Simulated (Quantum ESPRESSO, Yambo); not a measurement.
A series of runs on Te2Mo (2H monolayer).

The cell holds 3 atoms: 1 Mo and 2 Te. Its edges and angles: a = 3.560 Å, b = 3.560 Å, c = 17.000 Å, α = 90.0°, β = 90.0°, γ = 120.0°. Vacuum lies along c.

```xyz
3
Lattice="3.5600 0.0000 0.0000 -1.7800 3.0830 0.0000 0.0000 0.0000 17.0000" Properties=species:S:1:pos:R:3
Mo    0.0000    2.0553    8.5000
Te    1.7800    1.0277   10.3109
Te    1.7800    1.0277    6.6891
```

The structure was relaxed with PBE. The runs that relaxed it are not among those shown. Spin-orbit coupling is left out unless a run names it.

Binding of the lowest exciton below the direct gap on several meshes. Program: Yambo 5.3.0.

| run | 100 / in-plane k points | binding (eV) |
| --- | --- | --- |
| 15×15×1 | 0.4444 | 0.424 |
| 9×9×1 | 1.235 | 0.512 |
| 6×6×1 | 2.778 | 0.548 |

**Question.** Fit the values against 100 / in-plane k points by a straight line and predict the withheld run, 12×12×1 (100 / in-plane k points = 0.6944). How good is the prediction?

Least squares: the means are x = 1.486 and y = 0.495 eV; Σ(x − x̄)(y − ȳ) = 0.1382 and Σ(x − x̄)² = 2.817, so the slope is 0.04905.

binding: 0.422 +0.0491 x eV, with an r.m.s. residual of 0.021 eV. It predicts 0.456 eV; the run gave 0.462 eV, a miss of +0.006 eV, 5 % of the range of the series. The miss is well under the scatter of the fit, which is partly luck.

With all rows in place the slope between neighbours lies between +0.02341 and +0.1482, so the series is no line and its intercept is not to be trusted; the two rows nearest to it give 0.359 eV.

Limits: not at the basis limit; no spin-orbit coupling.

Wall times in the study that this comes from, which may hold more runs than are used here (PBE, Te2Mo, 3 atoms, cutoff 88 Ry), on shared hosts:

| program | run | k-mesh | bands | empty bands | hardware | wall time |
| --- | --- | --- | --- | --- | --- | --- |
| Quantum ESPRESSO's pw.x | SCF | 12×12×1 | – | – | 4 MPI ranks of Arm Neoverse V2 | 70 s |
| Quantum ESPRESSO's pw.x | states at fixed density | 9×9×1 | 53 | – | 4 MPI ranks of Arm Neoverse V2 | 17 s |
| Quantum ESPRESSO's pw.x | states at fixed density | 12×12×1 | 53 | – | 4 MPI ranks of Arm Neoverse V2 | 26 s |
| Quantum ESPRESSO's pw.x | states at fixed density | 15×15×1 | 53 | – | 4 MPI ranks of Arm Neoverse V2 | 37 s |

Each time is that of one step. Some steps read the files of earlier runs, which need not all be listed here.

[Paths, hosts, dates, memory and timing lines, banners, echoed tables and standing remarks are left out of the program output.]

[Logs are printed without paths, hosts, clocks, repeated set-up lines and the standing remarks that a program may print on its own settings, such as how far it seeks lower states.]

[Runs of the session that timed out or met a known fault of the program may be left out.]

[Hosts, paths, dates, database ids (printed as entryN), source tags and the programs' standing remarks are cut or masked in the printed files.]

[This study's Quantum ESPRESSO runs used version 7.5.]
